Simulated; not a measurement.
# Zr15W (W on 6 % of the Zr sites, one arrangement): core-level shifts

Wanted: how composition and neighbours shift and broaden the core lines of Zr15W (W on 6 % of the Zr sites, one arrangement). Spin–orbit coupling is left out of the bands throughout.

Calculated with an electronic-structure code; DFT, PBEsol, plane-wave PAW, default files, scalar-relativistic.

## 1. Set-up

It takes space group Fmm2 (No. 42, orthorhombic). Conventional cell: a = 10.274 Å, b = 12.837 Å, c = 11.117 Å, α = 90.00°, β = 90.00°, γ = 90.00°. Nearest to Zr lie 12 Zr at 3.17 to 3.21 Å. Nearest to Zr lie 11 Zr at 3.17 to 3.21 Å and 1 W at 3.17 Å. Zr has 11 Zr at 3.17 to 3.21 Å and 1 W at 3.17 Å nearest. Nearest to Zr lie 11 Zr at 3.17 to 3.21 Å and 1 W at 3.21 Å. W has 12 Zr at 3.17 to 3.21 Å nearest. It derives from Zr. How the cell was made: random alloy; site: Zr; solute: W; fraction 0.0625; sites picked by the rule 'random', which a small cell need not show; lattice typed at the start. Farther neighbours are not listed.

## 2. Relaxing the atoms

Atoms near a foreign or missing neighbour move off the ideal sites, so they are relaxed first.

Input file input.yaml:

```yaml
crystal:
  lattice:
    - [-4.8139826609, 2.7793541852, 5.1369020345]
    - [-4.8139826609, 2.7793541852, -5.1369020345]
    - [-3.2093217739, -5.5587083703, -5.1369020345]
  atoms:
    - { symbol: Zr, position: [0.625, 0.875, 0.75] }
    - { symbol: Zr, position: [0.125, 0.375, 0.75] }
    - { symbol: Zr, position: [0.25, 0.75, 0.5] }
    - { symbol: Zr, position: [0.75, 0.25, 0.5] }
    - { symbol: Zr, position: [0.875, 0.625, 0.25] }
    - { symbol: Zr, position: [0.375, 0.125, 0.25] }
    - { symbol: Zr, position: [0.5, 0.5, 0.0] }
    - { symbol: Zr, position: [0.0, 0.0, 0.0] }
    - { symbol: Zr, position: [0.8333333333, 0.8333333333, 0.5] }
    - { symbol: Zr, position: [0.3333333333, 0.3333333333, 0.5] }
    - { symbol: W, position: [0.4583333333, 0.7083333333, 0.25] }
    - { symbol: Zr, position: [0.9583333333, 0.2083333333, 0.25] }
    - { symbol: Zr, position: [0.0833333333, 0.5833333333, 0.0] }
    - { symbol: Zr, position: [0.5833333333, 0.0833333333, 0.0] }
    - { symbol: Zr, position: [0.7083333333, 0.4583333333, 0.75] }
    - { symbol: Zr, position: [0.2083333333, 0.9583333333, 0.75] }
kpoints:
  mp_grid: { grid: [4, 4, 4] }
scf:
  occupations: { method: fermi_dirac, width: 0.08 }
  n_extra_bands: 16
hamiltonian:
  xc: pbesol
  pseudopotentials: { kind: paw }
output:
  forces: true
relax:
  f_tol: 0.04
  max_steps: 35
  cell: {}
```

Run with:

```console
dft run input.yaml --threads 4 --pin off --max-ram 14336MiB --backend cpu --events-out ev --progress --plain --runs-dir out
```

Numbers of over 12 decimals in the logs are rounded to 6 here.

The log of the run:

```text
scf.n_extra_bands = 16 over 97 filled bands (N_el = 194.0): the run solves 113 bands
Engine: dft, x86_64-unknown-linux-gnu
Pseudopotentials: kind: paw
Pseudopotential: Zr, paw, valence charge 12, recommended cutoff 420 eV (normal), Zr.paw
Pseudopotential: W, paw, valence charge 14, recommended cutoff 420 eV (normal), W.paw
Functional definition: PBEsol
  exchange = pbesol_x
  correlation = pbesol_c
Crystal: 16 atoms, lattice volume = 366.563 Å³
Basis set: ecut = 420 eV, 7159 PW (Γ), exchange–correlation on 108×108×120 points (8 copies of the dense FFT grid, shifted against one another)
Bands: 113, of which v1, the nominal top of the filled ones, is band 97 counted from 1 (96 counted from 0)
Symmetry: 4 space group operations
Space group: Fmm2 (ITA 42), of the structure as read, at distance tolerance 7.2e-5 Å
k-points: 18 of 64 (time reversal used)
Non-local potential: Zr, projectors of the file, l = 0: 3, l = 1: 2, l = 2: 2, l = 3: 2
Non-local potential: W, projectors of the file, l = 0: 3, l = 1: 2, l = 2: 2, l = 3: 1
PAW form: soft (Blöchl's): semilocal exchange-correlation on the pseudo side does not see the compensation charge
PAW frozen core: Zr, regenerated for the run's functional, and the local potential with it (the file was generated under x = pbe(κ = 0.804, μ = 0.219515), c = pbe(β = 0.066725))
PAW frozen core: W, regenerated for the run's functional, and the local potential with it (the file was generated under x = pbe(κ = 0.804, μ = 0.219515), c = pbe(β = 0.066725))
PAW one-centre angular grid: Zr, 590 points (default); XC on 64 Gauss nodes
PAW one-centre angular grid: W, 590 points (default); XC on 64 Gauss nodes
Initial density: superposition of atomic densities (neutral atoms: chi_scale 0, normalization atom), corrected by the library's trained network
Initial wavefunctions: pseudopotential atomic-orbital guess
Functional: x = pbesol(κ = 0.804, μ = 0.123457), c = pbesol(β = 0.046)
SCF iter   1: F=—  HF=-72184.515164 eV  |F-HF|=—  |Δ(HF+E_count)|=         —  Δρ=3.96e-3  dr2=1.22e-1  ethr=1.77e-3  ⟨swp⟩=6.3  Hψ=7873  notcnv=0
preconditioner: auto → Kerker (q_TF=auto, 2.454 Å⁻¹)  [metal: Δε(μ)=0.011 eV  Ē_g=2.435 eV  σ=0.080 eV  W_gap=0.04  n_scr=88 (ndim 8)  ℏωp=15.8 eV  f_vac=0.000  D(μ)=20.57/eV (n_scr^D=202)]
SCF iter   2: F=—  HF=-72184.510310 eV  |F-HF|=—  |Δ(HF+E_count)|=   4.85e-3  Δρ=2.14e-3  dr2=2.34e-2  ethr=6.28e-5  ⟨swp⟩=1.7  Hψ=2462  notcnv=0
SCF iter   3: F=—  HF=-72184.509177 eV  |F-HF|=—  |Δ(HF+E_count)|=   1.13e-3  Δρ=4.01e-4  dr2=5.49e-4  ethr=1.21e-5  ⟨swp⟩=2.1  Hψ=2509  notcnv=0
SCF iter   4: F=—  HF=-72184.509111 eV  |F-HF|=—  |Δ(HF+E_count)|=   6.65e-5  Δρ=8.26e-5  dr2=5.21e-5  ethr=2.83e-7  ⟨swp⟩=2.3  Hψ=3896  notcnv=0
SCF iter   5: F=—  HF=-72184.508883 eV  |F-HF|=—  |Δ(HF+E_count)|=   2.27e-4  Δρ=2.38e-5  dr2=2.22e-6  ethr=2.69e-8  ⟨swp⟩=2.1  Hψ=2576  notcnv=0
SCF iter   6: F=—  HF=-72184.508883 eV  |F-HF|=—  |Δ(HF+E_count)|=   3.03e-7  Δρ=4.69e-6  dr2=1.07e-7  ethr=1.15e-9  ⟨swp⟩=2.4  Hψ=2793  notcnv=0
SCF iter   7: F=-72184.508883 eV  HF=-72184.508883 eV  |F-HF|=2.24e-9  |Δ(HF+E_count)|=   9.42e-9  Δρ=9.90e-7  dr2=4.69e-9  ethr=5.15e-11  ⟨swp⟩=4.2  Hψ=5919  notcnv=0
SCF 1 converged in 7 iterations: F = -72184.508883 eV  dr2 = 4.69e-9
  greatest PAW one-centre occupation: 1.000 electrons in one spin orbital (limit 2), on the W atom at site 10 (counted from 0), in its partial waves of l = 0
relax step   1: F+E_penalty+E_count = -72184.50888313 eV  Δ(F+E_penalty+E_count) = +0.000e0 eV  max|allowed force component| = 4.768e-1 eV/Å  Δτ_max = 0.0000 Å  P = -4.560 GPa  Ω = 366.563 Å³  (7 SCF iters, dr2 threshold 1.00e-7 eV, accepted)
Crystal: 16 atoms, lattice volume = 322.908 Å³
Basis set: ecut = 420 eV, 6325 PW (Γ), exchange–correlation on 108×108×120 points (8 copies of the dense FFT grid, shifted against one another)
Initial density: handed on by an earlier stage of this run
Initial wavefunctions: those handed on with the density
iter 1 solved again at ethr=2.47e-3 eV; its pass at ethr=3.10e-3 eV (dr2=4.79e0 eV) is discarded
SCF iter   1: F=—  HF=-72184.443137 eV  |F-HF|=—  |Δ(HF+E_count)|=         —  Δρ=1.64e-2  dr2=4.84e0  ethr=2.47e-3  ⟨swp⟩=1.1  Hψ=9828  notcnv=0
preconditioner: auto → Kerker (q_TF=auto, 2.506 Å⁻¹)  [metal: Δε(μ)=0.006 eV  Ē_g=2.723 eV  σ=0.080 eV  W_gap=0.02  n_scr=78 (ndim 8)  ℏωp=16.8 eV  f_vac=0.000  D(μ)=19.10/eV (n_scr^D=194)]
SCF iter   2: F=—  HF=-72184.037759 eV  |F-HF|=—  |Δ(HF+E_count)|=   4.05e-1  Δρ=8.14e-3  dr2=1.13e0  ethr=2.47e-3  ⟨swp⟩=1.0  Hψ=2034  notcnv=0
SCF iter   3: F=—  HF=-72183.886592 eV  |F-HF|=—  |Δ(HF+E_count)|=   1.51e-1  Δρ=1.31e-3  dr2=1.66e-2  ethr=5.84e-4  ⟨swp⟩=2.7  Hψ=2943  notcnv=0
SCF iter   4: F=—  HF=-72183.883088 eV  |F-HF|=—  |Δ(HF+E_count)|=   3.50e-3  Δρ=2.33e-4  dr2=2.51e-4  ethr=8.57e-6  ⟨swp⟩=2.0  Hψ=2865  notcnv=0
SCF iter   5: F=—  HF=-72183.882823 eV  |F-HF|=—  |Δ(HF+E_count)|=   2.65e-4  Δρ=5.59e-5  dr2=1.55e-5  ethr=1.29e-7  ⟨swp⟩=2.0  Hψ=2687  notcnv=0
SCF iter   6: F=-72183.882819 eV  HF=-72183.882820 eV  |F-HF|=2.02e-7  |Δ(HF+E_count)|=   3.56e-6  Δρ=1.09e-5  dr2=4.63e-7  ethr=8.25e-10  ⟨swp⟩=4.1  Hψ=7430  notcnv=0
SCF 2 converged in 6 iterations: F = -72183.882819 eV  dr2 = 4.63e-7
relax step   2: F+E_penalty+E_count = -72183.88281930 eV  Δ(F+E_penalty+E_count) = +6.261e-1 eV  max|allowed force component| = 8.719e-1 eV/Å  Δτ_max = 0.1855 Å  P = +10.619 GPa  Ω = 322.908 Å³  energy of the carried Pulay correction = +4.552e-3 eV  (6 SCF iters, dr2 threshold 1.60e-6 eV, rejected (line search))
Crystal: 16 atoms, lattice volume = 351.687 Å³
Basis set: ecut = 420 eV, 6875 PW (Γ), exchange–correlation on 108×108×120 points (8 copies of the dense FFT grid, shifted against one another)
iter 1 solved again at ethr=1.37e-3 eV; its pass at ethr=3.10e-3 eV (dr2=2.67e0 eV) is discarded
SCF iter   1: F=—  HF=-72185.277717 eV  |F-HF|=—  |Δ(HF+E_count)|=         —  Δρ=1.11e-2  dr2=2.66e0  ethr=1.37e-3  ⟨swp⟩=1.0  Hψ=8883  notcnv=0
preconditioner: auto → Kerker (q_TF=auto, 2.471 Å⁻¹)  [metal: Δε(μ)=0.016 eV  Ē_g=2.506 eV  σ=0.080 eV  W_gap=0.05  n_scr=88 (ndim 8)  ℏωp=16.1 eV  f_vac=0.000  D(μ)=19.87/eV (n_scr^D=194)]
SCF iter   2: F=—  HF=-72185.075557 eV  |F-HF|=—  |Δ(HF+E_count)|=   2.02e-1  Δρ=5.37e-3  dr2=5.95e-1  ethr=1.37e-3  ⟨swp⟩=1.0  Hψ=2034  notcnv=0
SCF iter   3: F=—  HF=-72185.003379 eV  |F-HF|=—  |Δ(HF+E_count)|=   7.22e-2  Δρ=1.03e-3  dr2=1.01e-2  ethr=3.07e-4  ⟨swp⟩=2.0  Hψ=2549  notcnv=0
SCF iter   4: F=—  HF=-72185.001129 eV  |F-HF|=—  |Δ(HF+E_count)|=   2.25e-3  Δρ=1.77e-4  dr2=2.88e-4  ethr=5.23e-6  ⟨swp⟩=2.0  Hψ=2757  notcnv=0
[...]
relax step  16: F+E_penalty+E_count = -72185.14817062 eV  Δ(F+E_penalty+E_count) = -3.061e-3 eV  max|allowed force component| = 4.850e-2 eV/Å  Δτ_max = 0.0541 Å  P = -0.103 GPa  Ω = 350.794 Å³  energy of the carried Pulay correction = +1.580e-3 eV  (6 SCF iters, dr2 threshold 1.60e-6 eV, accepted)
relax step  17: F+E_penalty+E_count = -72185.15026200 eV  Δ(F+E_penalty+E_count) = -2.091e-3 eV  max|allowed force component| = 1.860e-2 eV/Å  Δτ_max = 0.0141 Å  P = +0.053 GPa  Ω = 350.276 Å³  energy of the carried Pulay correction = +1.633e-3 eV  (6 SCF iters, dr2 threshold 1.47e-7 eV, accepted)
relax step  18: F+E_penalty+E_count = -72185.15038044 eV  Δ(F+E_penalty+E_count) = -1.184e-4 eV  max|allowed force component| = 1.229e-2 eV/Å  Δτ_max = 0.0034 Å  P = -0.020 GPa  Ω = 350.542 Å³  energy of the carried Pulay correction = +1.606e-3 eV  (6 SCF iters, dr2 threshold 8.38e-9 eV, accepted)
Basis set: ecut = 420 eV, 6811 PW (Γ), exchange–correlation on 108×108×108 points (8 copies of the dense FFT grid, shifted against one another)
Initial wavefunctions: pseudopotential atomic-orbital guess (no wavefunctions were taken with the density)
iter 1 solved again at ethr=2.76e-7 eV; its pass at ethr=3.10e-3 eV (dr2=5.35e-4 eV) is discarded
SCF iter   1: F=—  HF=-72185.149379 eV  |F-HF|=—  |Δ(HF+E_count)|=         —  Δρ=5.17e-5  dr2=9.92e-7  ethr=2.76e-7  ⟨swp⟩=3.3  Hψ=13693  notcnv=0
preconditioner: auto → Kerker (q_TF=auto, 2.472 Å⁻¹)  [metal: Δε(μ)=0.007 eV  Ē_g=2.517 eV  σ=0.080 eV  W_gap=0.02  n_scr=82 (ndim 8)  ℏωp=16.1 eV  f_vac=0.000  D(μ)=18.33/eV (n_scr^D=164)]
SCF iter   2: F=—  HF=-72185.149147 eV  |F-HF|=—  |Δ(HF+E_count)|=   2.32e-4  Δρ=2.73e-5  dr2=2.69e-7  ethr=5.11e-10  ⟨swp⟩=2.2  Hψ=3796  notcnv=0
SCF iter   3: F=—  HF=-72185.149147 eV  |F-HF|=—  |Δ(HF+E_count)|=   2.28e-7  Δρ=9.39e-7  dr2=9.26e-10  ethr=1.39e-10  ⟨swp⟩=2.4  Hψ=3705  notcnv=0
iter 4 did not close the SCF: its close was put off for the readings that it lacked (scf_convergence_deferred on its scf_iter line)
SCF iter   4: F=-72185.149147 eV  HF=-72185.149147 eV  |F-HF|=1.46e-11  |Δ(HF+E_count)|=  4.66e-10  Δρ=2.79e-7  dr2=1.35e-10  ethr=1.00e-12  ⟨swp⟩=1.9  Hψ=2237  notcnv=0
iter 5 did not close the SCF: its close was put off for the readings that it lacked (scf_convergence_deferred on its scf_iter line)
SCF iter   5: F=-72185.149147 eV  HF=-72185.149147 eV  |F-HF|=1.46e-11  |Δ(HF+E_count)|=  1.46e-11  Δρ=3.66e-8  dr2=6.21e-12  ethr=1.00e-12  ⟨swp⟩=1.0  Hψ=2034  notcnv=0
iter 6 did not close the SCF: its close was put off for the readings that it lacked (scf_convergence_deferred on its scf_iter line)
SCF iter   6: F=-72185.149147 eV  HF=-72185.149147 eV  |F-HF|=1.46e-11  |Δ(HF+E_count)|=  1.46e-11  Δρ=8.32e-9  dr2=2.44e-13  ethr=1.00e-12  ⟨swp⟩=1.0  Hψ=2034  notcnv=0
iter 7 did not close the SCF: its close was put off for the readings that it lacked (scf_convergence_deferred on its scf_iter line)
SCF iter   7: F=-72185.149147 eV  HF=-72185.149147 eV  |F-HF|=0.00e0  |Δ(HF+E_count)|=  1.46e-11  Δρ=1.39e-9  dr2=7.36e-15  ethr=1.00e-12  ⟨swp⟩=1.0  Hψ=2034  notcnv=0
SCF iter   8: F=-72185.149147 eV  HF=-72185.149147 eV  |F-HF|=0.00e0  |Δ(HF+E_count)|=    0.00e0  Δρ=3.61e-10  dr2=5.52e-16  ethr=1.00e-12  ⟨swp⟩=1.1  Hψ=4143  notcnv=0
SCF 19 converged in 8 iterations: F = -72185.149147 eV  dr2 = 5.52e-16
relax step  19: F+E_penalty+E_count = -72185.14914722 eV  Δ(F+E_penalty+E_count) = +1.233e-3 eV  max|allowed force component| = 1.231e-2 eV/Å  Δτ_max = 0.0000 Å  P = -0.021 GPa  Ω = 350.542 Å³  stress off target by 2.97e-2 GPa  SCF on the basis re-selected at this cell (its energy is not comparable with the rows above)  (8 SCF iters)
basis re-selected at this cell: Δ(F+E_penalty+E_count) = +1.233e-3 eV, ΔP = -0.001 GPa vs the last step (what re-selecting the basis moved, of the pressure what is left beyond the Pulay correction that the steps carried, after the strain that the cell walked since its last selection, with what the two solves' SCF thresholds leave and, on support functions, any second-order correction that the steps lacked; it is no measure of the basis error at this ecutwfc). The dense FFT grid was sized anew with the basis: this SCF ran on 54×54×54 points, the steps before it on 54×54×60, so part of this shift can come from that change (see relax.cell in the input reference). [rest of the remark cut]
SCF converged after 8 iterations
Free energy (F): -72185.149147 eV
Harris-Foulkes:  -72185.149147 eV  (|F-HF|=0.00e0)
Internal energy: -72184.757469 eV  (E = F + TS)
E sigma→0 (E₀):  -72184.953308 eV
Entropy (-TS):   -0.391678 eV (-24.480 meV/atom)
Fermi energy:    14.746965 eV
--- Per-component energies (eV) ---
  E_band       = -1455.389554
  E_kinetic    = 5455.364644
  E_local      = -10019.829378  (includes V_loc(G=0)·N_el)
  E_nonlocal   = 1241.903665
  E_hartree    = 3159.361636
  E_xc         = -2672.823941
  E_vxc        = -3095.017719  (∫ρ·V_xc dr)
  E_paw        = -51941.488071  (= ΣΔE_a)
  E_vpaw       = -1356.534327  (= ΣTr[D̂ρ^β])
  E_aug_tail   = 0.000288  (compensation charges beyond the density's cutoff)
  E_ewald      = -17409.953911
  E_core_change = 2.707599  (= ΣΔE_core)
  E_smearing   = -0.391678  (= −TS)
  E_closure    = -0.000000  (closes the sum)
  Σ components = -72185.149147   (vs F -72185.149147, Δ=0.00e0)
--- Forces (eV/Å), atoms counted from 1 ---
  atom   1  Zr     0.00116512    -0.00067268     0.00000000
  atom   2  Zr     0.00116512    -0.00067268     0.00000000
  atom   3  Zr    -0.00330242    -0.00075592     0.00114072
  atom   4  Zr    -0.00330242    -0.00075592    -0.00114072
  atom   5  Zr     0.00007605    -0.00004390    -0.00592075
  atom   6  Zr     0.00007605    -0.00004390     0.00592075
  atom   7  Zr    -0.00099657     0.00323794    -0.00114072
  atom   8  Zr    -0.00099657     0.00323794     0.00114072
  atom   9  Zr     0.01028217     0.00682046    -0.00000000
  atom  10  Zr     0.00088110     0.00191424     0.00000000
  atom  11  W     -0.00363467     0.00209848     0.00000000
  atom  12  Zr     0.00381569    -0.00220299    -0.00000000
  atom  13  Zr    -0.00121723    -0.00172018     0.00000000
  atom  14  Zr    -0.00076561    -0.01231484     0.00000000
  atom  15  Zr    -0.00153847     0.00108322    -0.00000000
  atom  16  Zr    -0.00170733     0.00079074    -0.00000000
  max |Σ_I F_I| component: 1.67e-8 eV/Å
--- Stress (GPa, compression-positive) ---
       -0.015905      -0.002061       0.000000
       -0.002061      -0.018285       0.000000
        0.000000       0.000000      -0.029695
  P = ⅓ Tr σ = -0.0213 GPa (-0.213 kbar)
--- Relaxed structure (18 steps of the walk, 14 accepted, 1 SCFs on fresh bases) ---
  F+E_penalty+E_count = -72185.14914722 eV   max|allowed force component| = 1.231e-2 eV/Å   (the final SCF, on the basis selected at the relaxed cell)
  cell:  # Å, volume = 350.5419 Å³
    - [-4.883949, 2.819749, 5.076905]
    - [-4.883949, 2.819749, -5.076905]
    - [-3.060839, -5.301529, -5.076905]
  atoms:
    - { symbol: Zr, position: [0.616510, 0.866510, 0.75] }
    - { symbol: Zr, position: [0.116510, 0.366510, 0.75] }
    - { symbol: Zr, position: [0.238842, 0.743714, 0.497290] }
    - { symbol: Zr, position: [0.741004, 0.241552, 0.497290] }
    - { symbol: Zr, position: [0.824113, 0.629169, 0.250000] }
    - { symbol: Zr, position: [0.379169, 0.074113, 0.250000] }
    - { symbol: Zr, position: [0.493714, 0.488842, 0.00271015] }
    - { symbol: Zr, position: [-0.00844784, -0.008996, 0.00271015] }
    - { symbol: Zr, position: [0.861723, 0.846789, 0.514934] }
    - { symbol: Zr, position: [0.338143, 0.349113, 0.489030] }
    - { symbol: W, position: [0.440285, 0.690285, 0.250000] }
    - { symbol: Zr, position: [0.977515, 0.227515, 0.250000] }
    - { symbol: Zr, position: [0.099113, 0.588143, 0.010970] }
    - { symbol: Zr, position: [0.596789, 0.111723, -0.014934] }
    - { symbol: Zr, position: [0.709250, 0.492434, 0.716816] }
    - { symbol: Zr, position: [0.242434, 0.959250, 0.783184] }
```

Wall time 11 min (4 threads of Intel Xeon at 2.50GHz (Skylake/Cascade Lake), shared host); peak memory 1.5 GiB; 31 min of CPU time.

The steps of the relaxation:

| step | energy less that of the first step (eV) | largest force component (eV/Å) | pressure (GPa) | volume (Å³) |
| --- | --- | --- | --- | --- |
| 1 | 0.0000 | 0.4768 | -4.56 | 366.56 |
| 2 | 0.6261 | 0.8719 | 10.62 | 322.91 |
| 3 | -0.4920 | 0.1478 | -0.55 | 351.69 |
| 4 | -0.5127 | 0.0345 | 0.21 | 349.40 |
| 5 | -0.5151 | 0.0258 | 0.06 | 349.87 |
| 6 | -0.5274 | 0.1340 | -0.58 | 351.88 |
| 7 | -0.5379 | 0.1473 | -0.57 | 351.77 |
| 8 | -0.4529 | 0.6707 | -0.04 | 348.50 |
| 9 | -0.5271 | 0.2024 | 1.14 | 346.27 |
| 10 | -0.5720 | 0.1110 | -0.35 | 350.75 |
| 11 | -0.6071 | 0.1217 | 0.10 | 348.70 |
| 12 | -0.5926 | 0.3395 | 0.24 | 347.99 |
| 13 | -0.6189 | 0.0750 | 0.04 | 348.87 |
| 14 | -0.6316 | 0.0765 | 0.06 | 349.29 |
| 15 | -0.6362 | 0.1816 | 0.06 | 350.51 |
| 16 | -0.6393 | 0.0485 | -0.10 | 350.79 |
| 17 | -0.6414 | 0.0186 | 0.05 | 350.28 |
| 18 | -0.6415 | 0.0123 | -0.02 | 350.54 |
| 19* | -0.6403 | 0.0123 | -0.02 | 350.54 |

Relaxation steps marked * repeat the geometry before them on a plane-wave basis chosen anew for their cell, so energy and pressure can jump there. Relaxation steps 2, 8, 9, 12 were tried and not accepted.

The run keeps the 4 symmetry operations that it works with, so distortions that break them were not tested.

| conventional cell, symmetrised | before | after | change |
| --- | --- | --- | --- |
| a (Å) | 10.274 | 10.154 | -1.2 % |
| b (Å) | 12.837 | 12.243 | -4.6 % |
| c (Å) | 11.117 | 11.279 | +1.5 % |
| volume (Å³/atom) | 22.91 | 21.91 | -4.4 % |

The atoms that moved most (Å, as changes of fractional coordinates times the final cell):

| atom | dx | dy | dz | length |
| --- | --- | --- | --- | --- |
| Zr6 | 0.228 | -0.132 | 0.280 | 0.384 |
| Zr5 | 0.228 | -0.132 | -0.280 | 0.384 |
| Zr16 | -0.273 | -0.077 | 0.000 | 0.283 |
| Zr15 | -0.069 | 0.275 | 0.000 | 0.283 |
| Zr14 | -0.159 | 0.197 | 0.000 | 0.253 |
| Zr9 | -0.250 | 0.039 | 0.000 | 0.253 |
| Zr12 | -0.187 | 0.108 | 0.000 | 0.216 |
| W11 | 0.176 | -0.102 | 0.000 | 0.204 |

Numbers from this step:

| Item | Value |
| --- | --- |
| free energy | -72185.1491 eV |
| energy at zero smearing | -72184.9533 eV |
| smearing term TS | 0.3917 eV |
| Fermi energy | 14.75 eV |
| symmetry operations | 4 |
| pressure | -0.02129 GPa |

The relaxation ends with a largest force component of 0.012 eV/Å and a pressure of -0.02 GPa.

(Part 1 of 3 ends here.)

[Logs are printed without paths, hosts, clocks, repeated set-up lines and the standing remarks that a program may print on its own settings, such as how far it seeks lower states.]

[Hosts, paths, dates, database ids (printed as entryN), source tags and the programs' standing remarks are cut or masked in the printed files.]

[Maps of the electrostatic potential energy from the program leave out the sawtooth potential of an applied field or a dipole correction, so their vacuum need not be flat; work functions include it.]
